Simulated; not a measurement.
# 1T-TiO2 monolayer: dipole of the cell against applied field, fitted and tested on a withheld row

System: 1T-TiO2 monolayer, 2 O and 1 Ti in the cell. Cell as run: a = 2.922, b = 2.922, c = 19.996 Å, angles 90.0, 90.0, 120.0°, 3 atoms. From the study “1T-TiO2 monolayer in a perpendicular field”.

Method: plane-wave DFT, RPBE-D3(BJ), built-in PAW; response to a field along the normal, atoms held. Semilocal functionals give gaps that are too small, and excitons are not included. RPBE with D3(BJ) overbinds, and the relaxed cell is some per cent too small.

Results; the value marked ? is withheld:

```tsv
applied field (V/Å)	dipole of the cell (e·Å)
-0.25	-0.03132
-0.03	-0.00376
0	0.00000
0.03	0.00376
0.15	0.01879
0.25	?
```

Q: Choose a law, fit it, and give the withheld dipole of the cell (applied field = 0.25 V/Å).

**Law.** In a weak field the induced dipole is proportional to the field, so the points should lie on a straight line whose intercept is the permanent dipole. In symbols, p = c0 + c1 F, with dipole of the cell in e·Å.

**Fit.** Least squares on 5 rows: the means are -0.02 for F and -0.002506 for the value; the sums about the means are Sxx = 0.0848 and Sxy = 0.0106235. So c1 = Sxy/Sxx = 0.125277 and c0 = -0.002506 − c1 × (-0.02) = -4.5755e-7.

```tsv
applied field (V/Å)	computed	fit	computed − fit
-0.25	-0.03132	-0.031320	0.000000
-0.03	-0.00376	-0.003759	-0.000001
0	0.00000	0.000000	0.000000
0.03	0.00376	0.003758	0.000002
0.15	0.01879	0.018791	-0.000001
```

The slope, 0.125 e Å²/V, is the response of the cell; times 14.40 eV Å it is a polarisability volume α of 1.8 Å³. Over the cell's area of 7.393 Å², 4πα/A = 3.07 Å, which in a slab model is d (1 − 1/ε).

**Prediction.** At applied field = 0.25 V/Å the law predicts 0.031319 e·Å. The computed value is 0.03131 e·Å, 0.000009 below the prediction (under 0.1 % of it). The row lies beyond the fitted rows, so this is an extrapolation. The miss is 7.1 times the rms residual of the fit, 0.000001.

Wall times in the study that this comes from, which may hold more runs than are used here (RPBE-D3(BJ), TiO2, 3 atoms, k-mesh 18×18×1, cutoff 420 eV), all on 2 threads of Intel Xeon 6975P-C (Granite Rapids), shared host:

| run | runs | wall time |
| --- | --- | --- |
| SCF, bands and DOS | 2 | 15 to 18 s each |
| SCF and bands | 4 | 6.7 to 7.1 s each |

[Logs are printed without paths, hosts, clocks, repeated set-up lines and the standing remarks that a program may print on its own settings, such as how far it seeks lower states.]

[Hosts, paths, dates, database ids (printed as entryN), source tags and the programs' standing remarks are cut or masked in the printed files.]

[Maps of the electrostatic potential energy from the program leave out the sawtooth potential of an applied field or a dipole correction, so their vacuum need not be flat; planar profiles and work functions include it.]
